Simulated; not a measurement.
# Stack of 1T-IrSTe under TaSi2As4, shifted by two thirds of the diagonal in a perpendicular field

Wanted: the out-of-plane response of the stack of 1T-IrSTe under TaSi2As4, shifted by two thirds of the diagonal. A positive field points along +c.

Calculated with an electronic-structure code; plane-wave DFT, PBE-D3(BJ), built-in PAW.

## 1. Starting point

The cell holds 10 atoms: 1 Te, 1 Ir, 1 S, 4 As, 2 Si and 1 Ta. Cell: a = 3.606 Å, b = 3.606 Å, c = 61.370 Å, α = 90.0°, β = 90.0°, γ = 120.0°. Regions: layer 1: 1T-IrSTe, 3 atoms (1 Te, 1 Ir and 1 S); layer 2: TaSi2As4, 7 atoms (4 As, 2 Si and 1 Ta). Vacuum lies along c.

## 2. Relaxation

The starting cell is a guess, so the in-plane lattice and the atoms are relaxed first, with the slab cut off from its images along the normal.

input.yaml reads:

```yaml
crystal:
  lattice:
    - [3.6055285, 0.0, 0.0]
    - [-1.80276425, 3.1224792751, 0.0]
    - [0.0, 0.0, 61.3700773024]
  atoms:
    - { symbol: Te, position: [0.6666666667, 0.3333333333, 0.3764049357] }
    - { symbol: Ir, position: [0.0, 0.0, 0.4039080758], spin: 1.0 }
    - { symbol: S, position: [0.3333333333, 0.6666666667, 0.4217300969] }
    - { symbol: As, position: [0.6666666667, 0.3333333333, 0.4706138548] }
    - { symbol: Si, position: [0.0, 0.0, 0.4830298588] }
    - { symbol: As, position: [0.0, 0.0, 0.5193667855] }
    - { symbol: Ta, position: [0.6666666667, 0.3333333333, 0.5471044596], spin: 1.0 }
    - { symbol: As, position: [0.0, 0.0, 0.5748421336] }
    - { symbol: Si, position: [0.0, 0.0, 0.6111790603] }
    - { symbol: As, position: [0.6666666667, 0.3333333333, 0.6235950643] }
  periodic: [true, true, false]
magnetization:
  spin_polarized: true
kpoints:
  mp_grid: { grid: [12, 12, 1] }
hamiltonian:
  xc: pbe
  dispersion: d3bj
scf:
  occupations: { method: fermi_dirac, width: 0.05 }
  convergence: { dr2_threshold: 1.0e-09 }
relax:
  f_tol: 0.004
  max_steps: 90
  cell: {}
output:
  write_potential: true
  write_density: true
  volumetric_format: npy
```

Launch:

```sh
$ dft run input.yaml --threads 4 --pin off --max-ram 12288MiB --backend cpu --events-out ev --progress --plain --runs-dir out
```

Numbers of over 12 decimals in the logs are rounded to 6 here.

Output:

```text
Warning: relax.cell: scf.convergence.dr2_threshold = 1e-9 eV is looser than the 1.57845026131e-10 eV advised for a relaxation that steers and ends on the stress (1e-10 eV for each atom of the cell: 10, times the square of relax.cell.stress_2d_tol = 0.05 N/m over 25.2 Å (the atoms' height at the walk's start and 5 Å past either face), 1.986e-2 GPa, over a crystal's default 0.05). What an SCF threshold leaves in a stress goes as its square root, and in the free energy as the threshold itself, and one threshold admits the most on a small cell: [figures from the program's tests cut] Set scf.convergence.dr2_threshold to 1.57845026131e-10 eV or tighter. [rest of the remark cut]
Engine: dft, aarch64-unknown-linux-gnu
Pseudopotentials: kind: paw
Pseudopotential: Te, paw, valence charge 16, recommended cutoff 420 eV (normal), Te.paw
Pseudopotential: Ir, paw, valence charge 17, recommended cutoff 420 eV (normal), Ir.paw
Pseudopotential: S, paw, valence charge 6, recommended cutoff 420 eV (normal), S.paw
Pseudopotential: As, paw, valence charge 15, recommended cutoff 420 eV (normal), As.paw
Pseudopotential: Si, paw, valence charge 4, recommended cutoff 420 eV (normal), Si.paw
Pseudopotential: Ta, paw, valence charge 13, recommended cutoff 420 eV (normal), Ta.paw
Functional definition: PBE
  parameter kappa = 0.804
  parameter beta = 0.066725
  exchange = pbe_x(kappa = kappa, mu = beta*pi^2/3)
  correlation = pbe_c(beta = beta)
Crystal: 10 atoms, lattice volume = 690.916 Å³
Basis set: ecut = 420 eV, 13333 PW (Γ), exchange–correlation on 50×50×864 points (8 copies of the dense FFT grid, shifted against one another)
Bands: 74, of which v1, the nominal top of the filled ones, is band 60 counted from 1 (59 counted from 0)
Symmetry: 6 space group operations
Space group: P3m1 (ITA 156), of the structure as read, at distance tolerance 8.8e-5 Å
Magnetic group: BNS 156.49 (UNI 1279), of the structure as read, at distance tolerance 8.8e-5 Å
k-points: 19 of 144 (time reversal used)
Non-local potential: Te, projectors of the file, l = 0: 2, l = 1: 2, l = 2: 2, l = 3: 2
Non-local potential: Ir, projectors of the file, l = 0: 3, l = 1: 2, l = 2: 2, l = 3: 1
Non-local potential: S, projectors of the file, l = 0: 2, l = 1: 2, l = 2: 2
Non-local potential: As, projectors of the file, l = 0: 2, l = 1: 2, l = 2: 3, l = 3: 1
Non-local potential: Si, projectors of the file, l = 0: 2, l = 1: 2, l = 2: 2
Non-local potential: Ta, projectors of the file, l = 0: 3, l = 1: 2, l = 2: 2, l = 3: 1
PAW form: soft (Blöchl's): semilocal exchange-correlation on the pseudo side does not see the compensation charge
PAW one-centre angular grid: Te, 590 points (default); XC on 64 Gauss nodes
PAW one-centre angular grid: Ir, 590 points (default); XC on 64 Gauss nodes
PAW one-centre angular grid: S, 110 points (default); XC on 64 Gauss nodes
PAW one-centre angular grid: As, 590 points (default); XC on 64 Gauss nodes
PAW one-centre angular grid: Si, 110 points (default); XC on 64 Gauss nodes
PAW one-centre angular grid: Ta, 590 points (default); XC on 64 Gauss nodes
Starting moments: Σ|m| = 2 μB on 2 of 10 sites
Initial wavefunctions: pseudopotential atomic-orbital guess
Functional: x = pbe(κ = 0.804, μ = 0.219515), c = pbe(β = 0.066725)
SCF iter   1: F=—  HF=-50449.822703 eV  |F-HF|=—  |Δ(HF+E_count)|=         —  Δρ=1.25e-2 (↑1.25e-2 ↓1.15e-2)  dr2=3.41e1  dr2_m=9.25e-2  M=0.961 μB ∫|m|=1.273 μB  β_m=0.30  ethr=3.10e-3  ⟨swp⟩=13.5  Hψ=17549  notcnv=0  defer=25
Mixer restart at iter 1: flushing history
preconditioner: auto → LDOS  [metal: Δε(μ)=0.030 eV  Ē_g=8.686 eV  σ=0.050 eV  W_gap=0.15  n_scr=80 (ndim 8)  ℏωp=10.4 eV  f_vac=0.687  D(μ)=4.10/eV (n_scr^D=20)]
spin=Collinear: LDOS preconditioning applied to the charge; magnetization (m = ρ↑ − ρ↓) channel mixes plain (no charge-response kernel on spin).
SCF iter   2: F=—  HF=-50449.246941 eV  |F-HF|=—  |Δ(HF+E_count)|=   5.76e-1  Δρ=8.93e-3 (↑8.93e-3 ↓8.08e-3)  dr2=1.58e1  dr2_m=6.02e-2  M=0.952 μB ∫|m|=1.175 μB  β_m=0.57  ethr=3.10e-3  ⟨swp⟩=2.7  Hψ=3856  notcnv=0  defer=186
SCF iter   3: F=—  HF=-50449.218799 eV  |F-HF|=—  |Δ(HF+E_count)|=   2.81e-2  Δρ=2.74e-3 (↑2.45e-3 ↓2.74e-3)  dr2=1.81e0  dr2_m=2.50e-2  M=0.732 μB ∫|m|=0.811 μB  β_m=0.63  ethr=3.10e-3  ⟨swp⟩=3.2  Hψ=4318  notcnv=0  defer=186
SCF iter   4: F=—  HF=-50449.239106 eV  |F-HF|=—  |Δ(HF+E_count)|=   2.03e-2  Δρ=1.61e-3 (↑1.56e-3 ↓1.61e-3)  dr2=1.59e-1  dr2_m=1.22e-2  M=0.656 μB ∫|m|=0.713 μB  β_m=0.81  ethr=1.51e-3  ⟨swp⟩=2.3  Hψ=4059  notcnv=0  defer=182
SCF iter   5: F=—  HF=-50449.288275 eV  |F-HF|=—  |Δ(HF+E_count)|=         —  Δρ=1.13e-3 (↑1.13e-3 ↓1.12e-3)  dr2=1.05e-2  dr2_m=7.60e-3  M=0.347 μB ∫|m|=0.372 μB  β_m=0.81  ethr=1.33e-4  ⟨swp⟩=2.7  Hψ=4400  notcnv=0  defer=186
SCF iter   6: F=—  HF=-50449.287836 eV  |F-HF|=—  |Δ(HF+E_count)|=   4.40e-4  Δρ=4.36e-4 (↑3.53e-4 ↓4.36e-4)  dr2=1.73e-3  dr2_m=8.98e-4  M=0.252 μB ∫|m|=0.263 μB  β_m=0.91  ethr=8.75e-6  ⟨swp⟩=3.0  Hψ=5623  notcnv=0  defer=186
SCF iter   7: F=—  HF=-50449.289312 eV  |F-HF|=—  |Δ(HF+E_count)|=   1.48e-3  Δρ=2.99e-4 (↑2.83e-4 ↓2.99e-4)  dr2=1.50e-3  dr2_m=4.73e-4  M=0.183 μB ∫|m|=0.189 μB  β_m=0.92  ethr=1.44e-6  ⟨swp⟩=3.0  Hψ=5915  notcnv=0  defer=186
SCF iter   8: F=—  HF=-50449.290027 eV  |F-HF|=—  |Δ(HF+E_count)|=   7.15e-4  Δρ=1.79e-4 (↑1.79e-4 ↓1.79e-4)  dr2=2.32e-4  dr2_m=1.81e-4  M=0.115 μB ∫|m|=0.118 μB  β_m=0.91  ethr=1.25e-6  ⟨swp⟩=3.0  Hψ=5837  notcnv=0  defer=186
SCF iter   9: F=—  HF=-50449.290518 eV  |F-HF|=—  |Δ(HF+E_count)|=   4.90e-4  Δρ=6.36e-5 (↑6.36e-5 ↓6.25e-5)  dr2=1.34e-4  dr2_m=1.74e-5  M=0.032 μB ∫|m|=0.036 μB  β_m=0.83  ethr=1.93e-7  ⟨swp⟩=3.9  Hψ=6340  notcnv=0  defer=186
SCF iter  10: F=—  HF=-50449.290554 eV  |F-HF|=—  |Δ(HF+E_count)|=   3.60e-5  Δρ=2.87e-5 (↑2.55e-5 ↓2.87e-5)  dr2=3.10e-5  dr2_m=2.82e-6  M=0.002 μB ∫|m|=0.005 μB  β_m=0.77  ethr=1.12e-7  ⟨swp⟩=3.0  Hψ=6093  notcnv=0  defer=186
SCF iter  11: F=—  HF=-50449.290591 eV  |F-HF|=—  |Δ(HF+E_count)|=   3.79e-5  Δρ=9.62e-6 (↑9.39e-6 ↓9.62e-6)  dr2=1.61e-6  dr2_m=3.59e-7  M=0.002 μB ∫|m|=0.003 μB  β_m=0.81  ethr=2.59e-8  ⟨swp⟩=3.2  Hψ=5984  notcnv=0  defer=186
SCF iter  12: F=—  HF=-50449.290592 eV  |F-HF|=—  |Δ(HF+E_count)|=   6.02e-7  Δρ=2.62e-6 (↑2.23e-6 ↓2.62e-6)  dr2=3.05e-7  dr2_m=1.71e-8  M=0.001 μB ∫|m|=0.001 μB  β_m=0.79  ethr=1.34e-9  ⟨swp⟩=3.9  Hψ=6420  notcnv=0  defer=186
[...]
iter 6 met the thresholds in force, and the SCF goes on: an eigenvalue changes by 4.96 meV, over its tolerance of 0.05 meV (output.eigenvalues, Limitations)
SCF iter   6: F=-50450.983237 eV  HF=-50450.983237 eV  |F-HF|=1.22e-7  |Δ(HF+E_count)|=   1.30e-6  Δρ=3.55e-8 (↑3.54e-8 ↓3.55e-8)  dr2=6.72e-11  dr2_m=2.53e-15  M=0.000 μB ∫|m|=0.000 μB  β_m=1.00  ethr=1.00e-12  ⟨swp⟩=9.0  Hψ=16353  notcnv=0
Mixer restart at iter 6: flushing history
SCF iter   7: F=-50450.983237 eV  HF=-50450.983237 eV  |F-HF|=1.99e-9  |Δ(HF+E_count)|=   1.23e-7  Δρ=6.33e-8 (↑6.33e-8 ↓6.33e-8)  dr2=1.65e-9  dr2_m=1.21e-15  M=0.000 μB ∫|m|=0.000 μB  β_m=1.00  ethr=1.00e-12  ⟨swp⟩=2.1  Hψ=3264  notcnv=0  κ⁻¹=1.0e0(r=1)
SCF iter   8: F=-50450.983237 eV  HF=-50450.983237 eV  |F-HF|=4.88e-9  |Δ(HF+E_count)|=  6.18e-10  Δρ=3.79e-8 (↑3.79e-8 ↓3.75e-8)  dr2=4.39e-9  dr2_m=1.11e-15  M=0.000 μB ∫|m|=0.000 μB  β_m=1.00  ethr=1.00e-12  ⟨swp⟩=2.0  Hψ=3092  notcnv=0  κ⁻¹=1.2e-1(r=2)
SCF iter   9: F=-50450.983237 eV  HF=-50450.983237 eV  |F-HF|=2.25e-8  |Δ(HF+E_count)|=  3.71e-10  Δρ=1.10e-7 (↑1.09e-7 ↓1.10e-7)  dr2=2.21e-8  dr2_m=1.09e-15  M=0.000 μB ∫|m|=0.000 μB  ethr=1.00e-12  ⟨swp⟩=1.0  Hψ=2813  notcnv=0
Mixer restart at iter 9: flushing history
iter 10 has the input of iteration 6 again, and its energy change is against the last iteration that had it
SCF iter  10: F=-50450.983237 eV  HF=-50450.983237 eV  |F-HF|=1.22e-7  |Δ(HF+E_count)|=    0.00e0  Δρ=3.55e-8 (↑3.54e-8 ↓3.55e-8)  dr2=6.72e-11  dr2_m=2.53e-15  M=0.000 μB ∫|m|=0.000 μB  ethr=1.00e-12  ⟨swp⟩=10.2  Hψ=16824  notcnv=0
solved again in the potential of the output density, not every published eigenvalue holds within its bar: in spin ↑, 1 eigenvalue moved, the lowest at band 73; the one that moved furthest (k=7, band 73), published at 0.338 eV, moved by 0.0048 eV, against a bar of 0.0013 eV; in spin ↓, 1 eigenvalue moved, the lowest at band 73; the one that moved furthest (k=7, band 73), published at 0.338 eV, moved by 0.0048 eV, agai [...]
the starting moments were not kept: the SCF closed with an absolute magnetisation of 6.0e-7 μB, where they sum to 2 μB in size (2 sites). That is at most 0.1 of that sum. Measured as dr2_m measures the in/out step, that magnetisation stands 3.8e-14 eV from none, at or under the dr2_threshold of 1.0e-9 eV: it is no larger than a step whose dr2_m would equal this threshold.
SCF 9 converged in 10 iterations: F = -50450.983237 eV  dr2 = 6.72e-11
relax step   9: F+E_penalty+E_count = -50450.98323663 eV  Δ(F+E_penalty+E_count) = -5.818e-4 eV  max|allowed force component| = 8.710e-4 eV/Å  Δτ_max = 0.0000 Å  P = -0.002 N/m  Ω = 701.336 Å³  fix = [c, alpha, beta]  reactions: c -0.000 N/m  stress off target by 2.27e-3 N/m on what of the cell is left free  SCF on the basis re-selected at this cell (its energy is not comparable with the rows above)  (10 SCF iters)
basis re-selected at this cell: Δ(F+E_penalty+E_count) = -5.818e-4 eV, ΔP = +0.004 N/m vs the last step (what re-selecting the basis moved, of the pressure what is left beyond the Pulay correction that the steps carried, after the strain that the cell walked since its last selection, with what the two solves' SCF thresholds leave and, on support functions, any second-order correction that the steps lacked; it is no m [...]
WARN: The output density's exchange-correlation potential varies sharply where the density is thin. Do not read a vacuum level from v_tot or v_xc, or from such a field of the output density. On a cell that repeats whose density bears no net charge and no dipole along the vacuum's axis use v_es (v_loc + v_h of the components); under efield.dipole_correction with no amplitude use v_es + v_field, which holds any externa [...]
SCF converged after 10 iterations
Magnetization: 0.0000 μB (60.0000 up, 60.0000 down)
Absolute magnetization: 0.0000 μB (∫|ρ↑−ρ↓|, with the PAW one-centre terms)
Spin contamination: 0.0000 ħ² per cell (⟨S²⟩ above its minimum at these occupations)
Per-site moments (μB) at R_I (Å): [(-2.8574419782916675e-9, 1.109207), (-3.0453922701666297e-9, 0.973377), (-4.146529815888387e-9, 0.973377), (2.2681281605700137e-9, 0.974879), (9.514311985006443e-9, 0.967814), (-9.908306117751233e-9, 0.967814), (2.574701958048584e-7, 1.072385), (-8.191482635539921e-9, 0.967018), (9.022271776270923e-9, 0.967018), (4.50440978426617e-9, 0.976802)]
Free energy (F): -50450.983237 eV
Harris-Foulkes:  -50450.983237 eV  (|F-HF|=1.22e-7)
Internal energy: -50450.940883 eV  (E = F + TS)
E sigma→0 (E₀):  -50450.962060 eV
Entropy (-TS):   -0.042354 eV (-4.235 meV/atom)
Fermi energy:    -4.716691 eV
--- Per-component energies (eV) ---
  E_band       = -3436.741913
  E_kinetic    = 1774.994684
  E_local      = -1087607.343932  (includes V_loc(G=0)·N_el)
  E_nonlocal   = -2824.057729
  E_hartree    = 543068.375254
  E_xc         = -1136.535764
  E_vxc        = -1108.266119  (∫ρ·V_xc dr)
  E_paw        = -31250.267193  (= ΣΔE_a)
  E_vpaw       = 191.184950  (= ΣTr[D̂ρ^β])
  E_aug_tail   = 0.000058  (compensation charges beyond the density's cutoff)
  E_ewald      = 527527.794150
  E_disp       = -3.900410  (pairwise vdW)
  E_smearing   = -0.042354  (= −TS)
  E_closure    = 0.000000  (closes the sum)
  Σ components = -50450.983237   (vs F -50450.983237, Δ=0.00e0)
--- Forces (eV/Å), atoms counted from 1 ---
  atom   1  Te     0.00000000    -0.00000000    -0.00021622
  atom   2  Ir    -0.00000000     0.00000000    -0.00086379
  atom   3  S     -0.00000000     0.00000000     0.00022105
  atom   4  As     0.00000000     0.00000000     0.00087085
  atom   5  Si     0.00000000     0.00000000    -0.00024557
  atom   6  As     0.00000000     0.00000000     0.00022360
  atom   7  Ta     0.00000000     0.00000000    -0.00045306
  atom   8  As     0.00000000     0.00000000     0.00077695
  atom   9  Si     0.00000000     0.00000000    -0.00070089
  atom  10  As     0.00000000     0.00000000     0.00038531
  max |Σ_I F_I| component: 1.77e-6 eV/Å
--- 2D stress c σ (N/m, compression-positive) ---
       -0.002268      -0.000000      -0.000000
       -0.000000      -0.002268      -0.000000
       -0.000000      -0.000000      -0.000000
  P = ½ c Tr σ = -0.0023 N/m
--- Band table (eV; the first three rows and the last of 38) ---
  k-point 0 ↑: bands = [... 56 lower, -4.9960, -4.7835, -4.6511, -4.6511, -3.9572, -2.3722, -2.2725, -1.8539, ... 10 higher]
  k-point 1 ↑: bands = [... 56 lower, -5.1578, -5.1372, -4.6088, -4.4899, -3.8434, -2.1906, -2.1380, -1.9570, ... 10 higher]
  k-point 2 ↑: bands = [... 56 lower, -5.5319, -5.4734, -4.6008, -4.5346, -4.1377, -2.8807, -2.5418, -2.1891, ... 10 higher]
  k-point 18 ↓: bands = [... 56 lower, -6.3999, -5.8342, -5.5605, -5.1539, -4.0353, -3.8870, -3.1463, -3.0310, ... 10 higher]
  the weakly bound empty levels are not read free of the cell's end (no_gap_told)
--- Relaxed structure (8 steps of the walk, 8 accepted, 1 SCFs on fresh bases) ---
  F+E_penalty+E_count = -50450.98323663 eV   max|allowed force component| = 8.710e-4 eV/Å   (the final SCF, on the basis selected at the relaxed cell)
  cell:  # Å, volume = 701.3364 Å³
    - [3.632616, 0.0, 0]
    - [-1.816308, 3.145938, 0]
    - [0, 0, 61.3700773024]
  atoms:
    - { symbol: Te, position: [0.666667, 0.333333, 0.379613] }
    - { symbol: Ir, position: [1.572815951186106e-17, -8.141635513960896e-17, 0.407035] }
    - { symbol: S, position: [0.333333, 0.666667, 0.424657] }
    - { symbol: As, position: [0.666667, 0.333333, 0.464743] }
    - { symbol: Si, position: [1.572815951186106e-17, -8.141635513960896e-17, 0.482495] }
    - { symbol: As, position: [1.572815951186106e-17, -8.141635513960896e-17, 0.520725] }
    - { symbol: Ta, position: [0.666667, 0.333333, 0.545775] }
    - { symbol: As, position: [1.572815951186106e-17, -8.141635513960896e-17, 0.570806] }
    - { symbol: Si, position: [1.572815951186106e-17, -8.141635513960896e-17, 0.609005] }
    - { symbol: As, position: [0.666667, 0.333333, 0.626921] }
```

The job ended after 11 min (4 threads of Arm Neoverse V2, shared host; peak memory 2.5 GiB; 43 min of CPU time).

Relaxation path:

```tsv
step	energy less that of the first step (eV)	largest force component (eV/Å)	volume (Å³)
1	0.0000	3.3910	690.92
2	-1.5265	1.0808	688.54
3	-1.6723	0.1559	687.14
4	-1.6874	0.2340	696.68
5	-1.6894	0.1707	700.75
6	-1.6897	0.1836	703.20
7	-1.6921	0.0073	701.28
8	-1.6921	0.0009	701.34
9*	-1.6926	0.0009	701.34
```

Relaxation steps marked * repeat the geometry before them on a plane-wave basis chosen anew for their cell, so energy and pressure can jump there.

The run keeps the 6 symmetry operations that it works with, so distortions that break them were not tested.

```tsv
cell as run	before	after	change
a (Å)	3.606	3.633	+0.8 %
b (Å)	3.606	3.633	+0.8 %
```

The atoms that moved most (Å, along periodic axes as changes of fractional coordinates times the final cell, across vacuum about the mean position):

```tsv
atom	dx	dy	dz	length
As4	0.000	0.000	-0.360	0.360
As8	0.000	0.000	-0.248	0.248
As10	0.000	0.000	0.204	0.204
Te1	0.000	0.000	0.197	0.197
Ir2	0.000	0.000	0.192	0.192
S3	0.000	0.000	0.180	0.180
Si9	0.000	0.000	-0.133	0.133
As6	0.000	0.000	0.083	0.083
```

This step gave:

```yaml
energy_at_zero_smearing: -50450.9621 eV
```

The lattice constant a goes from 3.606 to 3.633 Å.

[end of part 1 of 3]

[Logs are printed without paths, hosts, clocks, repeated set-up lines and the standing remarks that a program may print on its own settings, such as how far it seeks lower states.]

[Hosts, paths, dates, database ids (printed as entryN), source tags and the programs' standing remarks are cut or masked in the printed files.]

[Maps of the electrostatic potential energy from the program leave out the sawtooth potential of an applied field or a dipole correction, so their vacuum need not be flat; planar profiles and work functions include it.]
